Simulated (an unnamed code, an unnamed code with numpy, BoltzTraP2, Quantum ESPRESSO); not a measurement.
# HfO2 (invented, started as CdI2): band edges in two programs, part 4 of 4

Aim: do two plane-wave programs agree on the gap, masses and deformation potentials of HfO2 (invented, started as CdI2)?

Quantum ESPRESSO 7.5 and the unnamed code; DFT PBEsol, scalar-relativistic, plane waves, PseudoDojo norm-conserving pseudopotentials.

So far, hole density-of-states mass at 300 K (m_e): step 5 (transport from the interpolated bands, Quantum ESPRESSO) 10.2.

### 9. Bands over the whole zone, the unnamed code

This step: DFT PBEsol, scalar-relativistic, plane waves, PseudoDojo norm-conserving pseudopotentials (unnamed code).

Contents of input.yaml:

```yaml
crystal:
  lattice:
    - [3.2068585733, 3.0e-10, 0.0]
    - [-1.6034292869, 2.7772209906, 0.0]
    - [0.0, 0.0, 5.057437858]
  atoms:
    - { symbol: Hf, position: [0.0, 0.0, 0.0] }
    - { symbol: O, position: [0.3333333333, 0.6666666667, 0.189379221] }
    - { symbol: O, position: [0.6666666667, 0.3333333333, 0.810620779] }
kpoints:
  mp_grid: { grid: [9, 9, 4] }
  band_path:
    path:
      - [[0.0, 0.0, 0.0], [0.5, 0.0, 0.0], [0.33333333, 0.33333333, 0.0], [0.0, 0.0, 0.0], [0.0, 0.0, 0.5], [0.5, 0.0, 0.5], [0.33333333, 0.33333333, 0.5], [0.0, 0.0, 0.5]]
      - [[0.5, 0.0, 0.5], [0.5, 0.0, 0.0]]
      - [[0.33333333, 0.33333333, 0.5], [0.33333333, 0.33333333, 0.0]]
    npoints: 8
hamiltonian:
  xc: pbesol
  pseudopotentials: { kind: nc, accuracy: standard }
scf:
  occupations: { method: gaussian, width: 0.01 }
  n_extra_bands: 9
output:
  eigenvalues: true
  boltztrap: { nscf_kmesh: [18, 18, 10] }
basis:
  ecutwfc: 1142.88
checkpoint:
  read: start.run
  write: ck
  compress: false
  write_wavefunctions: false
  write_every: 100000
```

Command:

```sh
$ dft run input.yaml --threads 4 --pin off --max-ram 9216MiB --backend cpu --events-out ev --progress --plain --runs-dir out
```

Numbers of over 12 decimals in the logs are rounded to 6 here.

The program printed:

```text
Warning: checkpoint.read: basis.xc_grid differs: saved 2, current 1 (points along each axis for each point of the dense box; where the key is left out runs that use forces, runs that use the stress, dielectric runs by a finite field, finite-displacement phonons, runs of phonons.displacement_patterns under a GGA or a meta-GGA, phonons by method: dfpt, dielectric runs by the response, runs on support functions, runs on [...]
[...]
--- Band table (eV; the first three rows and the last of 43) ---
  k-point 0: bands = [... 8 lower, 2.2660, 5.5734, 5.6392, 5.6392, 11.1426, 11.1426, 11.2669, 13.8880, ... 5 higher]
  k-point 1: bands = [... 8 lower, 2.4873, 5.2010, 5.6270, 5.6270, 11.1252, 11.1252, 11.6775, 13.9732, ... 5 higher]
  k-point 2: bands = [... 8 lower, 2.7720, 4.7806, 5.6148, 5.6148, 11.1079, 11.1079, 12.1586, 14.1470, ... 5 higher]
  k-point 42: bands = [... 8 lower, 2.9134, 4.7849, 4.7849, 5.1283, 11.2985, 12.5018, 12.5018, 16.4526, ... 5 higher]
[key lines of the parts left out:]
SCF converged after 2 iterations
Free energy (F): -2436.986952 eV
Fermi energy:    8.310820 eV
```

Run time: 11 s. Hardware: 4 threads of Arm Neoverse V2, shared host; peak memory 0.83 GiB.

Numbers from this step:

* free energy: -2436.9870 eV
* energy per atom: -812.3290 eV
* direct gap on the ground-state mesh: 5.142 eV

Electronic bands along the path, in eV, zero at the Fermi level of the run; v1 is the highest filled band, c1 the lowest empty one:

| point | v4 | v3 | v2 | v1 | c1 | c2 | c3 | c4 |
| --- | --- | --- | --- | --- | --- | --- | --- | --- |
| Γ | -6.04 | -2.74 | -2.67 | -2.67 | 2.83 | 2.83 | 2.96 | 5.58 |
| halfway | -5.29 | -4.35 | -3.29 | -2.46 | 2.65 | 3.99 | 4.00 | 5.87 |
| M | -4.17 | -3.88 | -3.44 | -3.06 | 2.42 | 3.66 | 4.95 | 7.89 |
| halfway | -4.29 | -3.89 | -3.67 | -3.02 | 2.59 | 3.71 | 4.51 | 7.86 |
| K | -5.34 | -3.66 | -3.66 | -3.03 | 2.48 | 4.08 | 4.08 | 7.88 |
| halfway | -5.38 | -4.22 | -3.71 | -2.42 | 3.23 | 3.27 | 4.38 | 6.15 |
| Γ | -6.04 | -2.74 | -2.67 | -2.67 | 2.83 | 2.83 | 2.96 | 5.58 |
| halfway | -5.82 | -3.11 | -2.68 | -2.68 | 2.81 | 2.81 | 3.37 | 5.66 |
| A | -5.54 | -3.53 | -2.70 | -2.70 | 2.80 | 2.80 | 3.85 | 5.84 |
| halfway | -5.31 | -3.92 | -3.29 | -2.66 | 2.71 | 3.98 | 4.25 | 5.50 |
| L | -4.39 | -3.73 | -3.38 | -2.71 | 2.61 | 3.91 | 4.93 | 7.61 |
| halfway | -4.26 | -4.01 | -3.52 | -2.84 | 2.92 | 3.88 | 4.59 | 7.87 |
| H | -5.40 | -3.53 | -3.53 | -3.18 | 2.99 | 4.19 | 4.19 | 8.14 |
| halfway | -5.26 | -3.77 | -3.75 | -2.51 | 3.18 | 3.50 | 4.48 | 5.71 |
| A | -5.54 | -3.53 | -2.70 | -2.70 | 2.80 | 2.80 | 3.85 | 5.84 |
| jump to L | -4.39 | -3.73 | -3.38 | -2.71 | 2.61 | 3.91 | 4.93 | 7.61 |
| halfway | -4.30 | -3.79 | -3.41 | -2.88 | 2.51 | 3.76 | 4.94 | 7.66 |
| M | -4.17 | -3.88 | -3.44 | -3.06 | 2.42 | 3.66 | 4.95 | 7.89 |
| jump to H | -5.40 | -3.53 | -3.53 | -3.18 | 2.99 | 4.19 | 4.19 | 8.14 |
| halfway | -5.40 | -3.59 | -3.59 | -3.10 | 2.71 | 4.14 | 4.14 | 8.00 |
| K | -5.34 | -3.66 | -3.66 | -3.03 | 2.48 | 4.08 | 4.08 | 7.88 |

The electronic bands as a text plot (rows in eV, shown from -6.0 to 6.7 only):

```
    6.5 |    ++         +               +         +     +
    5.9 |   +            +++     +++   +           +   ++
    5.4 |+++                +++++   +++             +++
    4.9 |     +++++                     +++++            ++++
    4.3 |    +     +++++++++        ++++     ++++++++++      ++++
    3.8 |  ++++++++++ ++    +    +++ ++ ++++++  ++     ++++++
    3.3 |++             ++++++ ++   +           +++++++
    2.7 |++++++   ++++++    ++++++++++++++++++++    +++++++  ++++
    2.2 |      +++                                         ++
    1.7 |
    1.1 |
    0.6 |
    0.1 |
   -0.5 |
   -1.0 |
   -1.5 |
   -2.1 |
   -2.6 |******        *************  *******    ***** ***
   -3.1 |****  ********     **  *  ****      ****     **  *******
   -3.6 |    ****************    *** * *************** **********
   -4.2 |  ********     ****          *   ***     *      ****
   -4.7 |     *    **  *                **   *   *
   -5.2 |   **       ** ***        *****      *** ******     ****
   -5.8 |***               ********                     *
         Γ      M    K        Γ   A       L    H       A|L M|H  K
```

The path shows an indirect gap of 4.83 eV (valence top between K and Γ, conduction bottom at M). The least direct gap is 5.11 eV.

### 10. Effective masses, the unnamed code

input.yaml, the sections that differ from step 9:

```yaml
kpoints:
  mp_grid: { grid: [9, 9, 4] }
output:
  eigenvalues: true
  eigenstates:
    kpoints:
      - [0.0, -0.5, 0.0]
      - [0.004083099, -0.50204155, 0.0]
      - [0.0, -0.496463932, 0.0]
      - [0.0, -0.5, 0.00643933]
      - [0.002887187, -0.498943216, 0.0]
      - [0.002887187, -0.503943971, 0.0]
      - [0.002887187, -0.501443594, 0.004553294]
      - [0.002887187, -0.501443594, -0.004553294]
      [... 151 more points cut here ...]
# crystal, hamiltonian, scf, basis, checkpoint: as in step 9
```

The program printed:

```text
[...]
Crystal: 3 atoms, lattice volume = 45.042 Å³
Basis set: ecut = 1142.88 eV, 3981 PW (Γ)
Bands: 21, of which v1, the nominal top of the filled ones, is band 12 counted from 1 (11 counted from 0)
Symmetry: 12 space group operations
[...]
k-points: 43 of 324
[...]
--- Band table (eV; the first three rows and the last of 43) ---
  k-point 0: bands = [... 8 lower, 2.2660, 5.5734, 5.6392, 5.6392, 11.1426, 11.1426, 11.2669, 13.8880, ... 5 higher]
  k-point 1: bands = [... 8 lower, 2.4873, 5.2010, 5.6270, 5.6270, 11.1252, 11.1252, 11.6775, 13.9732, ... 5 higher]
  k-point 2: bands = [... 8 lower, 2.7720, 4.7806, 5.6148, 5.6148, 11.1079, 11.1079, 12.1586, 14.1470, ... 5 higher]
  k-point 42: bands = [... 8 lower, 2.9134, 4.7849, 4.7849, 5.1283, 11.2985, 12.5018, 12.5018, 16.4526, ... 5 higher]
[key lines of the parts left out:]
SCF converged after 2 iterations
Free energy (F): -2436.986952 eV
Fermi energy:    8.310820 eV
```

The job ended after 5.9 s (4 threads; peak memory 0.56 GiB).

Principal masses from central differences at 0.008 and 0.03 1/Å; none where several bands meet, where no mass tensor could be fitted or where the gap at the point is too small for a parabola. Band extrema:

| band | point | k1 | k2 | k3 | valleys in the zone | degeneracy | E - E_VBM (eV) | direct gap there (eV) | m1 (m_e) | m2 (m_e) | m3 (m_e) | DOS mass of one valley (m_e) | conductivity mass (m_e) | non-parabolicity (1/eV) |
| --- | --- | --- | --- | --- | --- | --- | --- | --- | --- | --- | --- | --- | --- | --- |
| conduction | M | 0 | -0.5 | 0 | 3 | 1 | 4.817 | 5.479 | 1.05 | 1.86 | 5.24 | 2.17 | 1.79 | - |
| conduction | K | 0.3333 | 0.3333 | 0 | 2 | 1 | 4.88 | 5.511 | 1.33 | 1.33 | 1.37 | 1.34 | 1.34 | - |
| valence | Γ-K 0.43 | 0.1447 | 0.1446 | 0 | 6 | 1 | 0 | 5.512 | 1.4 | 2.33 | 5.3 | 2.58 | 2.25 | - |

Cartesian directions of the cell. Directional masses, by row:

| band | point | branch from the edge | offset from the edge (eV) | m along 100 (m_e) | m along 010 (m_e) | m along 001 (m_e) | m along 110 (m_e) | m along 101 (m_e) | m along 011 (m_e) | m along 111 (m_e) |
| --- | --- | --- | --- | --- | --- | --- | --- | --- | --- | --- |
| conduction | M | 1 | 0 | 1.06 | 2.31 | 3.42 | 1.44 | 1.61 | 4.87 | 2.2 |
| conduction | K | 1 | 0 | 1.33 | 1.33 | 1.37 | 1.33 | 1.35 | 1.35 | 1.34 |
| valence | Γ-K 0.43 | 1 | 0 | 2.09 | 1.57 | 4.56 | 1.44 | 2.39 | 2.58 | 1.8 |

The refined gap is 4.817 eV, 68 meV under the value on the ground-state mesh, which misses an extremum. Spin–orbit coupling is left out, and with these heavy atoms it can move the edges and change the masses.

### 11. Transport from the interpolated bands, the unnamed code

This step: DFT PBEsol, scalar-relativistic, plane waves, PseudoDojo norm-conserving pseudopotentials (unnamed code with numpy post-processing).

Mean of the diagonal. The Seebeck coefficient by n-type doping:

| n-type doping (cm^-3) | 300 K (μV/K) | 600 K (μV/K) | 900 K (μV/K) |
| --- | --- | --- | --- |
| 1.0e17 | -910 | -1022 | -1073 |
| 1.0e18 | -712 | -823 | -875 |
| 3.0e18 | -618 | -729 | -780 |
| 1.0e19 | -514 | -625 | -676 |
| 3.0e19 | -420 | -530 | -582 |
| 1.0e20 | -320 | -428 | -478 |
| 3.0e20 | -233 | -335 | -384 |
| 1.0e21 | -152 | -238 | -283 |

Mean of the diagonal. Seebeck coefficient against p-type doping:

| p-type doping (cm^-3) | 300 K (μV/K) | 600 K (μV/K) | 900 K (μV/K) |
| --- | --- | --- | --- |
| 1.0e17 | 994 | 1067 | 1098 |
| 1.0e18 | 796 | 869 | 899 |
| 3.0e18 | 701 | 774 | 804 |
| 1.0e19 | 598 | 671 | 701 |
| 3.0e19 | 503 | 576 | 606 |
| 1.0e20 | 400 | 472 | 502 |
| 3.0e20 | 308 | 378 | 408 |
| 1.0e21 | 211 | 275 | 304 |

Settings: bands on 18×18×10 points, 1861 star functions (5 a point), sums on 96×96×55; no shift of the gap.

The thermal density-of-states mass of electrons, 5.0 mₑ, agrees with 4.5 mₑ from the curvature and the valley count.

### 12. Deformation potentials, the unnamed code

This step gave:

* conduction volume potential: 4.367 eV, from the deepest semicore band
* valence volume potential: 3.882 eV, from the deepest semicore band
* longitudinal constants: 344.8, 344.8, 4.7 GPa, along x, y and z of the run's Cartesian frame, ions relaxed
* effective acoustic potentials: 4.36, 4.26 eV, electrons and holes, as the scattering model takes them: the volume part, with a shear part where a uniaxial potential or b and d were obtained; below cubic symmetry the r.m.s. over the strain directions that were run, each counted once
* bulk modulus: 4.7 GPa
* volume deformation potential of the gap: 0.485 eV, dE_gap/dlnV

Central differences at +-0.005; hydro per unit volume strain; mean over a degenerate set; potential at the nuclei: smooth potential under a Gaussian of 0.2 Å, mean over atoms; neither reference gives absolute potentials. Deformation, by row:

| strain | band | point | kx (Å⁻¹) | ky (Å⁻¹) | kz (Å⁻¹) | dE/d(strain), from the electrostatic potential at the nuclei (eV) | the same from the deepest semicore band (eV) | lowest branch less the mean (eV) | highest branch less the mean (eV) |
| --- | --- | --- | --- | --- | --- | --- | --- | --- | --- |
| hydro | conduction | M | -0.98 | 0.566 | 0 | 2.088 | 4.367 | - | - |
| hydro | conduction | K | -1.306 | 0 | 0 | -3.129 | -0.85 | - | - |
| hydro | valence | Γ-K 0.43 | -0.567 | 0 | 0 | 1.602 | 3.882 | - | - |
| xx | conduction | M | -0.98 | 0.566 | 0 | 3.149 | 6.549 | - | - |
| xx | conduction | M | 0 | -1.131 | 0 | 1.577 | 4.977 | - | - |
| xx | conduction | K | -1.306 | 0 | 0 | -5.634 | -2.234 | - | - |
| xx | valence | Γ-K 0.43 | -0.567 | 0 | 0 | 2.367 | 5.767 | - | - |
| xx | valence | Γ-K 0.43 | -0.283 | -0.491 | 0 | 2.725 | 6.124 | - | - |
| zz | conduction | M | -0.98 | 0.566 | 0 | 1.029 | 1.054 | - | - |
| zz | conduction | K | -1.306 | 0 | 0 | 1.897 | 1.922 | - | - |
| zz | valence | Γ-K 0.43 | -0.567 | 0 | 0 | -0.4 | -0.375 | - | - |

One per cent more volume, by uniform scaling, moves the gap of 4.82 eV by +5 meV.

### 13. Zone-centre phonons and dielectric response, the unnamed code

Phonons follow from the second derivative of the energy, found here by linear response.

This step: DFT PBEsol, scalar-relativistic, plane waves, PseudoDojo norm-conserving pseudopotentials (unnamed code).

input.yaml, the sections that differ from step 10:

```yaml
scf:
  occupations: { method: fixed }
output:
  eigenvalues: true
phonons:
  method: dfpt
  dielectric: true
  rigid_motions: translations
# crystal, kpoints, hamiltonian, basis: as in step 10
# checkpoint: removed
```

The program printed:

```text
[...]
Crystal: 3 atoms, lattice volume = 45.042 Å³
Basis set: ecut = 1142.88 eV, 3981 PW (Γ), exchange–correlation on 72×72×120 points (8 copies of the dense FFT grid, shifted against one another)
Bands: 16, of which v1, the nominal top of the filled ones, is band 12 counted from 1 (11 counted from 0)
Symmetry: 12 space group operations
k-points: 95 of 324 (irreducible under 2 space group operations, time reversal used)
[...]
optical modes at Γ + LO–TO along q̂ = [1.0000, 0.0000, 0.0000]:
      ω (cm⁻¹)  modes    IR ((D/Å)²/amu)
[...]
optical modes at Γ + LO–TO along q̂ = [0.0000, 1.0000, 0.0000]:
      ω (cm⁻¹)  modes    IR ((D/Å)²/amu)
[...]
optical modes at Γ + LO–TO along q̂ = [0.0000, 0.0000, 1.0000]:
      ω (cm⁻¹)  modes    IR ((D/Å)²/amu)
        279.97      2            62.8048
        526.34      2             0.0000
        537.83      1             4.0107
        553.77      1             0.0000
[key lines of the parts left out:]
SCF converged after 9 iterations
Free energy (F): -2436.986967 eV
Fermi energy:    5.868275 eV
```

Wall time 39 s (4 threads); peak memory 1.4 GiB; 2.5 min of CPU time.

Numbers from this step:

```
VBM k       : 0.2222, -0.1111, 0
CBM k       : 0.4444, 0, 0
point group : -3m
```

ε∞:

```
4.37 0.00 0.00
0.00 4.37 0.00
0.00 0.00 2.36
```

ε₀ (ions relaxed, fixed cell):

```
23.34  0.00  0.00
 0.00 23.34  0.00
 0.00  0.00  3.27
```

Born charge (rows field, columns displacement) (e), principal values of the symmetric part by kind of site:

| atom | atoms with these values | low | middle | high | mean |
| --- | --- | --- | --- | --- | --- |
| Hf1 | 1 | 2.17 | 6.08 | 6.08 | 4.78 |
| O2 | 2 | -3.04 | -3.04 | -1.09 | -2.39 |

In full for Hf1:

```
6.08 0.00 0.00
0.00 6.08 0.00
0.00 0.00 2.17
```

The ions raise the dielectric constant from 3.70 to 16.7, as means over the axes. At Γ itself the modes leave out the LO-TO term; with it the longitudinal polar modes lie above their transverse partners.

### 14. Outcome

| Item | Value |
| --- | --- |
| gap | 4.82 (Quantum ESPRESSO), 4.82 (unnamed code) eV |
| electron conductivity mass | 1.79 (Quantum ESPRESSO), 1.79 (unnamed code) mₑ |
| Seebeck, n-type 1e19 cm⁻³, 300 K | -514 (Quantum ESPRESSO), -514 (unnamed code) µV/K |
| Seebeck, p-type 1e19 cm⁻³, 300 K | 598 (Quantum ESPRESSO), 598 (unnamed code) µV/K |
| volume deformation potential of the gap | 0.479 (Quantum ESPRESSO), 0.485 (unnamed code) eV |
| bulk modulus | 4.3 (Quantum ESPRESSO), 4.7 (unnamed code) GPa |
| ε∞ | 3.70 (Quantum ESPRESSO), 3.70 (unnamed code) |
| static dielectric constant | 16.7 (Quantum ESPRESSO), 16.7 (unnamed code) |

**Reading.** The gaps differ by 0 meV. Among the quantities of the table that exceed 0.2 in their units, and the masses, the largest relative difference is in the bulk modulus (9 %), and the median over these 8 is 0.0 %. Both programs use PseudoDojo norm-conserving potentials at the same cutoff, so what differs comes mostly from numerical settings: meshes, grids and thresholds, strain sizes, and the steps for the masses, which are longer in Quantum ESPRESSO away from Γ. Potentials of a single edge depend on each program's reference level, so only differences of edges are ranked here. The runs shown took, of CPU time, 3.6 min in the unnamed code, on shared hosts. The structure was relaxed in Quantum ESPRESSO beforehand. The strained runs behind the potentials are not shown. Semilocal functionals usually give gaps that are too small, and light masses that are too light along with them. Spin–orbit coupling is left out, which can shift and split bands of the heavier elements. The structure was built on a prototype and is not known to exist; its stability against other structures was not tested.

[Launcher and loader lines and one remark on files are left out of these logs.]

[Logs are printed without paths, hosts, clocks, repeated set-up lines and the standing remarks that a program may print on its own settings, such as how far it seeks lower states.]

[Hosts, paths, dates, database ids (printed as entryN), source tags and the programs' standing remarks are cut or masked in the printed files.]
